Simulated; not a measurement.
# Simulated STM of Cr monolayer on Be(0001), started antiferromagnetic

Aim: Tersoff-Hamann images and vacuum spectra of Cr monolayer on Be(0001), started antiferromagnetic.

Main program and level: unnamed code; plane-wave DFT, PBE, built-in PAW, in the first sound run; inputs show where later runs differ.

**1. The structure**

The cell holds 10 atoms: 8 Be and 2 Cr. Cell: a = 4.580 Å, b = 2.290 Å, c = 24.177 Å, α = 90.0°, β = 90.0°, γ = 60.0°. Vacuum lies along c.

**2. Relaxation**

The structure is relaxed first, because levels and dipoles at a surface follow the positions of the outer atoms.

Contents of input.yaml:

```yaml
crystal:
  lattice:
    - [4.58, 0.0, 0.0]
    - [1.145, 1.9831981747, 0.0]
    - [0.0, 0.0, 24.17686]
  atoms:
    - { symbol: Be, position: [0.0, 0.0, 0.3515758457] }
    - { symbol: Be, position: [0.5, 0.0, 0.3515758457] }
    - { symbol: Be, position: [0.33333333, 0.66666667, 0.4257879228] }
    - { symbol: Be, position: [0.83333333, 0.66666667, 0.4257879228] }
    - { symbol: Be, position: [0.0, 0.0, 0.5] }
    - { symbol: Be, position: [0.5, 0.0, 0.5] }
    - { symbol: Be, position: [0.33333333, 0.66666667, 0.5742120772] }
    - { symbol: Be, position: [0.83333333, 0.66666667, 0.5742120772] }
    - { symbol: Cr, position: [0.0, 0.0, 0.6484241543], spin: 3.0 }
    - { symbol: Cr, position: [0.5, 0.0, 0.6484241543], spin: -3.0 }
magnetization:
  spin_polarized: true
kpoints:
  mp_grid: { grid: [7, 14, 1] }
hamiltonian:
  xc: pbe
scf:
  occupations: { method: fermi_dirac, width: 0.1 }
  convergence: { dr2_threshold: 1.0e-08 }
efield:
  axis: 3
  dipole_correction: true
  ramp_position: 0.97
  ramp_width: 0.06
relax:
  f_tol: 0.015
  max_steps: 90
  constraints: [{ sites: [0, 1, 2, 3] }]
output:
  write_potential: true
  write_density: true
  volumetric_format: npy
```

The run is started by

```
$ dft run input.yaml --threads 2 --pin off --max-ram 3072MiB --backend cpu --events-out ev --progress --plain --runs-dir out
```

Numbers of over 12 decimals in the logs are rounded to 6 here.

What it wrote:

```text
Engine: dft, aarch64-unknown-linux-gnu
Pseudopotentials: kind: paw
Pseudopotential: Be, paw, valence charge 2, recommended cutoff 420 eV (normal), Be.paw
Pseudopotential: Cr, paw, valence charge 14, recommended cutoff 420 eV (normal), Cr.paw
Functional definition: PBE
  parameter kappa = 0.804
  parameter beta = 0.066725
  exchange = pbe_x(kappa = kappa, mu = beta*pi^2/3)
  correlation = pbe_c(beta = beta)
Crystal: 10 atoms, lattice volume = 219.600 Å³
Basis set: ecut = 420 eV, 4315 PW (Γ), exchange–correlation on 64×32×324 points (8 copies of the dense FFT grid, shifted against one another)
Bands: 35, of which v1, the nominal top of the filled ones, is band 22 counted from 1 (21 counted from 0)
Symmetry: 2 space group operations
k-points: 32 of 98 (time reversal used)
Non-local potential: Be, projectors of the file, l = 0: 2, l = 1: 2, l = 2: 1
Non-local potential: Cr, projectors of the file, l = 0: 3, l = 1: 2, l = 2: 3, l = 3: 1
PAW form: soft (Blöchl's): semilocal exchange-correlation on the pseudo side does not see the compensation charge
PAW one-centre angular grid: Be, 110 points (default); XC on 64 Gauss nodes
PAW one-centre angular grid: Cr, 590 points (default); XC on 64 Gauss nodes
Initial density: superposition of atomic densities (neutral atoms: chi_scale 0, normalization atom)
Starting moments: Σ|m| = 6 μB on 2 of 10 sites
Initial wavefunctions: pseudopotential atomic-orbital guess
Functional: x = pbe(κ = 0.804, μ = 0.219515), c = pbe(β = 0.066725)
SCF iter   1: F=—  HF=-7498.249859 eV  |F-HF|=—  |Δ(HF+E_count)|=         —  Δρ=4.65e-2 (↑4.65e-2 ↓4.65e-2)  dr2=5.41e1  dr2_m=1.24e0  M=0.000 μB ∫|m|=3.869 μB  β_m=0.30  ethr=3.10e-3  p=0.000 e·Å  D=1.89e-7 V/Å  ΔV_dip=-0.00 eV  dr2_dipole=1.02e1  V_vac-E_F(+/−)=8.12/8.12 eV  ⟨swp⟩=13.2  Hψ=18429  notcnv=0  defer=60
Mixer restart at iter 1: flushing history
efield: sawtooth ramp at fractional position 0.9700 (set: `efield.ramp_position`, or a place that a band, a saddle search or an elastic batch's reference lends), width 0.0600; the density the first Hamiltonian is built on has a dipole p = 0.000 e·Å; the dipole correction subtracts the counter field D = 1.89e-7 V/Å, which shifts the + side's vacuum level by -0.00 eV against the − side's; the planar-averaged density in the ramp window peaks in size at 8.5e-6 e/Å³
preconditioner: auto → LDOS  [metal: Δε(μ)=0.012 eV  Ē_g=7.633 eV  σ=0.100 eV  W_gap=0.03  n_scr=38 (ndim 8)  ℏωp=13.3 eV  f_vac=0.512  D(μ)=4.15/eV (n_scr^D=28)]
spin=Collinear: LDOS preconditioning applied to the charge; magnetization (m = ρ↑ − ρ↓) channel mixes plain (no charge-response kernel on spin).
SCF iter   2: F=—  HF=-7494.397684 eV  |F-HF|=—  |Δ(HF+E_count)|=    3.85e0  Δρ=2.82e-2 (↑2.82e-2 ↓2.82e-2)  dr2=2.32e1  dr2_m=5.40e-1  M=0.000 μB ∫|m|=3.850 μB  β_m=0.51  ethr=3.10e-3  p=-0.024 e·Å  D=-2.01e-2 V/Å  ΔV_dip=0.49 eV  dr2_dipole=4.98e0  V_vac-E_F(+/−)=7.55/7.07 eV  ⟨swp⟩=3.3  Hψ=4972  notcnv=0  defer=132
density mixer auto → msr1: a metal under ldos (density of states about μ 1.35 of a free-electron gas's, 38 screened modes)
SCF iter   3: F=—  HF=-7492.875387 eV  |F-HF|=—  |Δ(HF+E_count)|=    1.52e0  Δρ=9.93e-3 (↑9.93e-3 ↓9.93e-3)  dr2=2.19e-1  dr2_m=1.72e-1  M=0.000 μB ∫|m|=3.355 μB  β_m=0.55  ethr=3.10e-3  p=-0.037 e·Å  D=-3.02e-2 V/Å  ΔV_dip=0.73 eV  dr2_dipole=3.55e-2  V_vac-E_F(+/−)=6.15/5.42 eV  ⟨swp⟩=4.7  Hψ=5619  notcnv=0  defer=142
SCF iter   4: F=—  HF=-7493.781705 eV  |F-HF|=—  |Δ(HF+E_count)|=         —  Δρ=3.07e-2 (↑3.07e-2 ↓3.07e-2)  dr2=2.05e-1  dr2_m=1.88e0  M=0.000 μB ∫|m|=1.473 μB  β_m=0.55  ethr=4.97e-4  p=-0.016 e·Å  D=-1.29e-2 V/Å  ΔV_dip=0.31 eV  dr2_dipole=7.38e-2  V_vac-E_F(+/−)=5.67/5.36 eV  ⟨swp⟩=2.6  Hψ=3544  notcnv=0  defer=162
SCF iter   5: F=—  HF=-7493.629713 eV  |F-HF|=—  |Δ(HF+E_count)|=   1.52e-1  Δρ=1.91e-2 (↑1.91e-2 ↓1.91e-2)  dr2=1.85e-1  dr2_m=7.25e-1  M=0.000 μB ∫|m|=1.135 μB  β_m=0.78  ethr=4.66e-4  p=-0.028 e·Å  D=-2.31e-2 V/Å  ΔV_dip=0.56 eV  dr2_dipole=4.73e-2  V_vac-E_F(+/−)=5.83/5.27 eV  ⟨swp⟩=2.0  Hψ=3494  notcnv=0  defer=162
SCF iter   6: F=—  HF=-7493.598406 eV  |F-HF|=—  |Δ(HF+E_count)|=   3.13e-2  Δρ=5.24e-3 (↑5.24e-3 ↓5.24e-3)  dr2=8.39e-2  dr2_m=4.34e-2  M=0.000 μB ∫|m|=0.339 μB  β_m=0.65  ethr=4.20e-4  p=-0.005 e·Å  D=-4.12e-3 V/Å  ΔV_dip=0.10 eV  dr2_dipole=3.09e-3  V_vac-E_F(+/−)=5.42/5.32 eV  ⟨swp⟩=2.1  Hψ=3809  notcnv=0  defer=165
SCF iter   7: F=—  HF=-7493.578528 eV  |F-HF|=—  |Δ(HF+E_count)|=   1.99e-2  Δρ=1.80e-3 (↑1.79e-3 ↓1.80e-3)  dr2=6.18e-4  dr2_m=6.42e-3  M=-0.000 μB ∫|m|=0.198 μB  β_m=0.82  ethr=1.91e-4  p=-0.020 e·Å  D=-1.69e-2 V/Å  ΔV_dip=0.41 eV  dr2_dipole=2.67e-4  V_vac-E_F(+/−)=5.73/5.32 eV  ⟨swp⟩=2.7  Hψ=4426  notcnv=0  defer=161
SCF iter   8: F=—  HF=-7493.579754 eV  |F-HF|=—  |Δ(HF+E_count)|=   1.23e-3  Δρ=4.70e-4 (↑4.70e-4 ↓4.69e-4)  dr2=3.20e-4  dr2_m=4.25e-4  M=-0.000 μB ∫|m|=0.066 μB  β_m=0.91  ethr=1.40e-6  p=-0.020 e·Å  D=-1.63e-2 V/Å  ΔV_dip=0.39 eV  dr2_dipole=4.78e-5  V_vac-E_F(+/−)=5.72/5.33 eV  ⟨swp⟩=3.0  Hψ=4515  notcnv=0  defer=162
SCF iter   9: F=—  HF=-7493.579983 eV  |F-HF|=—  |Δ(HF+E_count)|=   2.30e-4  Δρ=1.21e-4 (↑1.19e-4 ↓1.21e-4)  dr2=1.06e-4  dr2_m=2.13e-5  M=0.000 μB ∫|m|=0.017 μB  β_m=0.94  ethr=7.28e-7  p=-0.020 e·Å  D=-1.61e-2 V/Å  ΔV_dip=0.39 eV  dr2_dipole=1.12e-5  V_vac-E_F(+/−)=5.73/5.34 eV  ⟨swp⟩=3.1  Hψ=4003  notcnv=0  defer=162
SCF iter  10: F=—  HF=-7493.579998 eV  |F-HF|=—  |Δ(HF+E_count)|=   1.50e-5  Δρ=5.07e-5 (↑4.90e-5 ↓5.07e-5)  dr2=1.21e-5  dr2_m=3.61e-6  M=0.000 μB ∫|m|=0.003 μB  β_m=0.87  ethr=2.41e-7  p=-0.020 e·Å  D=-1.61e-2 V/Å  ΔV_dip=0.39 eV  dr2_dipole=1.51e-6  V_vac-E_F(+/−)=5.73/5.34 eV  ⟨swp⟩=2.5  Hψ=3574  notcnv=0  defer=162
SCF iter  11: F=—  HF=-7493.579999 eV  |F-HF|=—  |Δ(HF+E_count)|=   5.12e-7  Δρ=1.67e-5 (↑1.67e-5 ↓1.50e-5)  dr2=8.93e-7  dr2_m=3.89e-7  M=0.000 μB ∫|m|=0.001 μB  β_m=0.85  ethr=2.75e-8  p=-0.019 e·Å  D=-1.61e-2 V/Å  ΔV_dip=0.39 eV  dr2_dipole=6.81e-8  V_vac-E_F(+/−)=5.73/5.34 eV  ⟨swp⟩=2.5  Hψ=3352  notcnv=0  defer=162
SCF iter  12: F=—  HF=-7493.579999 eV  |F-HF|=—  |Δ(HF+E_count)|=   4.26e-7  Δρ=3.29e-6 (↑3.29e-6 ↓2.76e-6)  dr2=1.50e-7  dr2_m=5.20e-9  M=-0.000 μB ∫|m|=0.000 μB  β_m=0.81  ethr=2.03e-9  p=-0.019 e·Å  D=-1.61e-2 V/Å  ΔV_dip=0.39 eV  dr2_dipole=3.51e-8  V_vac-E_F(+/−)=5.73/5.34 eV  ⟨swp⟩=2.6  Hψ=3496  notcnv=0  defer=162
[...]
SCF iter   4: F=—  HF=-7493.913462 eV  |F-HF|=—  |Δ(HF+E_count)|=   6.02e-6  Δρ=2.22e-5 (↑2.22e-5 ↓2.22e-5)  dr2=4.23e-6  dr2_m=8.52e-7  M=-0.000 μB ∫|m|=0.001 μB  β_m=0.63  ethr=1.03e-7  p=-0.020 e·Å  D=-1.68e-2 V/Å  ΔV_dip=0.41 eV  dr2_dipole=1.68e-6  V_vac-E_F(+/−)=5.70/5.30 eV  ⟨swp⟩=1.8  Hψ=2691  notcnv=0  defer=144
SCF iter   5: F=—  HF=-7493.913463 eV  |F-HF|=—  |Δ(HF+E_count)|=   1.07e-6  Δρ=5.00e-6 (↑5.00e-6 ↓4.98e-6)  dr2=1.37e-7  dr2_m=3.27e-8  M=-0.000 μB ∫|m|=0.000 μB  β_m=0.61  ethr=9.62e-9  p=-0.020 e·Å  D=-1.68e-2 V/Å  ΔV_dip=0.41 eV  dr2_dipole=3.96e-9  V_vac-E_F(+/−)=5.70/5.30 eV  ⟨swp⟩=2.0  Hψ=3038  notcnv=0  defer=144
SCF iter   6: F=—  HF=-7493.913463 eV  |F-HF|=—  |Δ(HF+E_count)|=   1.19e-7  Δρ=3.35e-6 (↑3.35e-6 ↓3.35e-6)  dr2=1.44e-8  dr2_m=1.78e-8  M=-0.000 μB ∫|m|=0.000 μB  β_m=0.81  ethr=3.11e-10  p=-0.020 e·Å  D=-1.68e-2 V/Å  ΔV_dip=0.41 eV  dr2_dipole=2.83e-9  V_vac-E_F(+/−)=5.70/5.30 eV  ⟨swp⟩=3.0  Hψ=4148  notcnv=0  defer=144
SCF iter   7: F=—  HF=-7493.913463 eV  |F-HF|=—  |Δ(HF+E_count)|=   9.90e-8  Δρ=1.74e-6 (↑1.74e-6 ↓1.73e-6)  dr2=1.55e-8  dr2_m=5.18e-9  M=-0.000 μB ∫|m|=0.000 μB  β_m=0.90  ethr=3.27e-11  p=-0.020 e·Å  D=-1.68e-2 V/Å  ΔV_dip=0.41 eV  dr2_dipole=5.11e-9  V_vac-E_F(+/−)=5.70/5.30 eV  ⟨swp⟩=3.0  Hψ=3995  notcnv=0  defer=144
iter 8 did not close the SCF: its close was put off for a magnetic moment that had not settled (scf_convergence_deferred on its scf_iter line)
SCF iter   8: F=-7493.913463 eV  HF=-7493.913463 eV  |F-HF|=3.74e-9  |Δ(HF+E_count)|=   4.26e-9  Δρ=6.03e-7 (↑5.56e-7 ↓6.03e-7)  dr2=6.84e-9  dr2_m=1.76e-10  M=0.000 μB ∫|m|=0.000 μB  β_m=0.85  ethr=2.27e-11  p=-0.020 e·Å  D=-1.68e-2 V/Å  ΔV_dip=0.41 eV  dr2_dipole=2.69e-11  V_vac-E_F(+/−)=5.70/5.30 eV  ⟨swp⟩=6.6  Hψ=13247  notcnv=0
SCF iter   9: F=—  HF=-7493.913463 eV  |F-HF|=—  |Δ(HF+E_count)|=  6.44e-10  Δρ=5.44e-7 (↑5.44e-7 ↓5.14e-7)  dr2=1.64e-8  dr2_m=3.00e-11  M=0.000 μB ∫|m|=0.000 μB  β_m=0.68  ethr=1.55e-11  p=-0.020 e·Å  D=-1.68e-2 V/Å  ΔV_dip=0.41 eV  dr2_dipole=6.31e-9  V_vac-E_F(+/−)=5.70/5.30 eV  ⟨swp⟩=2.0  Hψ=2805  notcnv=0  defer=144
SCF iter  10: F=-7493.913463 eV  HF=-7493.913463 eV  |F-HF|=3.17e-9  |Δ(HF+E_count)|=  6.65e-10  Δρ=1.97e-7 (↑1.86e-7 ↓1.97e-7)  dr2=2.45e-9  dr2_m=4.26e-12  M=0.000 μB ∫|m|=0.000 μB  ethr=1.55e-11  p=-0.020 e·Å  D=-1.68e-2 V/Å  ΔV_dip=0.41 eV  dr2_dipole=9.16e-10  V_vac-E_F(+/−)=5.70/5.30 eV  ⟨swp⟩=6.9  Hψ=11148  notcnv=0
the starting moments were not kept: the SCF closed with an absolute magnetisation of 6.2e-6 μB, where they sum to 6 μB in size (2 sites). That is at most 0.1 of that sum. Measured as dr2_m measures the in/out step, that magnetisation stands 1.1e-11 eV from none, at or under the dr2_threshold of 1.0e-8 eV: it is no larger than a step whose dr2_m would equal this threshold.
SCF 5 converged in 10 iterations: F = -7493.913463 eV  dr2 = 2.45e-9
relax step   5: F+E_penalty+E_count = -7493.91346332 eV  Δ(F+E_penalty+E_count) = -1.128e-4 eV  max|allowed force component| = 5.744e-4 eV/Å  Δτ_max = 0.0055 Å  (10 SCF iters, accepted)
NSCF: frozen V_eff on 32 k-points
the band table was solved once a step of the walk had ended and its energy, with any forces and stress, was formed, with the checks that follow a solve (13592 applications of the Hamiltonian). They found nothing against the state; the energy, forces and stress were not computed again (output.eigenvalues in the input reference)
WARN: The input density's exchange-correlation potential varies sharply where the density is thin. Do not read a vacuum level from v_tot or v_xc, or from such a field of the output density. On a cell that repeats whose density bears no net charge and no dipole along the vacuum's axis use v_es (v_loc + v_h of the components); under efield.dipole_correction with no amplitude use v_es + v_field, which holds any external [...]
SCF converged after 10 iterations
Magnetization: 0.0000 μB (22.0000 up, 22.0000 down)
Absolute magnetization: 0.0000 μB (∫|ρ↑−ρ↓|, with the PAW one-centre terms)
Spin contamination: 0.0000 ħ² per cell (⟨S²⟩ above its minimum at these occupations)
Per-site moments (μB) at R_I (Å): [(-3.989527641378434e-8, 0.919351), (4.0701735956414316e-8, 0.919351), (-7.617381450476931e-10, 0.919351), (-2.1741233672396163e-9, 0.919351), (2.6936208868683246e-8, 0.924383), (-2.4179869257175273e-8, 0.924383), (1.6958027620054724e-8, 0.929691), (-1.738098093672315e-8, 0.929690), (2.111814721548506e-6, 0.944625), (-2.0978293829894367e-6, 0.944625)]
Free energy (F): -7493.913463 eV
Harris-Foulkes:  -7493.913463 eV  (|F-HF|=3.17e-9)
Internal energy: -7493.792958 eV  (E = F + TS)
E sigma→0 (E₀):  -7493.853211 eV
Entropy (-TS):   -0.120505 eV (-12.050 meV/atom)
Fermi energy:    1.008033 eV
Dipole field:    D = -0.016729 V/Å  (p = -0.020302 e·Å, saw-weighted, corrected)
Work function:   Φ+ = 5.7016 eV   Φ− = 5.2971 eV
Levels:          The Fermi level and band energies are counted from a zero that moves with the ramp; work functions are not
--- Per-component energies (eV) ---
  E_band       = -847.989892
  E_kinetic    = 854.339679
  E_local      = -38710.099734  (includes V_loc(G=0)·N_el)
  E_nonlocal   = 200.337618
  E_hartree    = 18912.734813
  E_xc         = -434.989937
  E_vxc        = -519.429653  (∫ρ·V_xc dr)
  E_paw        = -2872.029482  (= ΣΔE_a)
  E_vpaw       = -500.186441  (= ΣTr[D̂ρ^β])
  E_aug_tail   = 0.000665  (compensation charges beyond the density's cutoff)
  E_efield     = 0.000170  (sawtooth field / dipole correction)
  E_vefield    = 1.567256  (∫n·V_field dr)
  E_ewald      = 14555.913249
  E_smearing   = -0.120505  (= −TS)
  E_closure    = 0.000000  (closes the sum)
  Σ components = -7493.913463   (vs F -7493.913463, Δ=0.00e0)
--- Forces (eV/Å), atoms counted from 1 ---
  atom   1  Be    -0.00000001     0.00000001    -0.10619310
  atom   2  Be    -0.00000007     0.00000004    -0.10619301
  atom   3  Be    -0.00000007     0.00000004     0.10629261
  atom   4  Be    -0.00000017     0.00000010     0.10629240
  atom   5  Be     0.00000085    -0.00000049    -0.00057399
  atom   6  Be    -0.00000090     0.00000052    -0.00057435
  atom   7  Be    -0.00000528     0.00000305     0.00014555
  atom   8  Be     0.00000533    -0.00000308     0.00015135
  atom   9  Cr     0.00000145    -0.00000084     0.00031379
  atom  10  Cr    -0.00000120     0.00000069     0.00032010
  max |Σ_I F_I| component: 1.86e-5 eV/Å
--- Band table (eV; the first three rows and the last of 64) ---
  k-point 0 ↑: bands = [... 18 lower, -1.4429, -0.8967, 0.1861, 0.7395, 0.7395, 2.0118, 2.4377, 3.1522, ... 9 higher]
  k-point 1 ↑: bands = [... 18 lower, -1.2482, -0.6248, 0.1843, 0.5812, 0.9155, 1.9975, 2.2113, 2.8935, ... 9 higher]
  k-point 2 ↑: bands = [... 18 lower, -0.7929, 0.1282, 0.1493, 0.2272, 1.4230, 1.5775, 1.7385, 2.2963, ... 9 higher]
  k-point 31 ↓: bands = [... 18 lower, -0.1632, -0.1632, 0.1075, 0.1076, 0.6381, 0.6381, 2.7348, 2.7348, ... 9 higher]
--- Relaxed structure (5 steps of the walk, 5 accepted, 0 SCFs on fresh bases) ---
  F+E_penalty+E_count = -7493.91346332 eV   max|allowed force component| = 5.744e-4 eV/Å
  atoms:
    - { symbol: Be, position: [0.0, 0.0, 0.351576] }
    - { symbol: Be, position: [0.5, 0, 0.351576] }
    - { symbol: Be, position: [0.33333333, 0.66666667, 0.425788] }
    - { symbol: Be, position: [0.83333333, 0.66666667, 0.425788] }
    - { symbol: Be, position: [-4.40888812700809e-8, 4.4088881270080906e-8, 0.500626] }
    - { symbol: Be, position: [0.500000, 4.344219519726392e-9, 0.500626] }
    - { symbol: Be, position: [0.333333, 0.666667, 0.576122] }
    - { symbol: Be, position: [0.833333, 0.666667, 0.576122] }
    - { symbol: Cr, position: [-8.349626411315771e-8, 8.349626411315773e-8, 0.659203] }
    - { symbol: Cr, position: [0.500000, 5.91528550995529e-8, 0.659203] }
```

Elapsed: 5.2 min, on 2 threads of Arm Neoverse N1, shared host; peak memory 0.72 GiB; 10 min of CPU time.

Relaxation path:

```tsv
step	energy less that of the first step (eV)	largest force component (eV/Å)
1	0.0000	1.7022
2	-0.2601	0.7164
3	-0.3319	0.1116
4	-0.3334	0.0275
5	-0.3335	0.0006
```

The run keeps the 2 symmetry operations that it works with, so distortions that break them were not tested.

The atoms that moved most (Å):

```tsv
atom	dx	dy	dz	length
Cr9	0.000	0.000	0.261	0.261
Cr10	0.000	0.000	0.261	0.261
Be7	0.000	0.000	0.046	0.046
Be8	0.000	0.000	0.046	0.046
Be5	0.000	0.000	0.015	0.015
Be6	0.000	0.000	0.015	0.015
```

This step gave:

```
energy at zero smearing        : -7493.8532 eV
work function, upper face      : 5.702 eV
work function, lower face      : 5.297 eV
dipole along the normal        : -0.02030 e·Å
step between the vacuum levels : 0.4045 eV
```

The relaxation took 5 steps and lowered the energy by 0.33 eV; the largest force on the free atoms ends at 5.7e-4 eV/Å.

The work function of the upper face is 5.70 eV.

(Part 1 of 3 ends here.)

[Logs are printed without paths, hosts, clocks, repeated set-up lines and the standing remarks that a program may print on its own settings, such as how far it seeks lower states.]

[Hosts, paths, dates, database ids (printed as entryN), source tags and the programs' standing remarks are cut or masked in the printed files.]
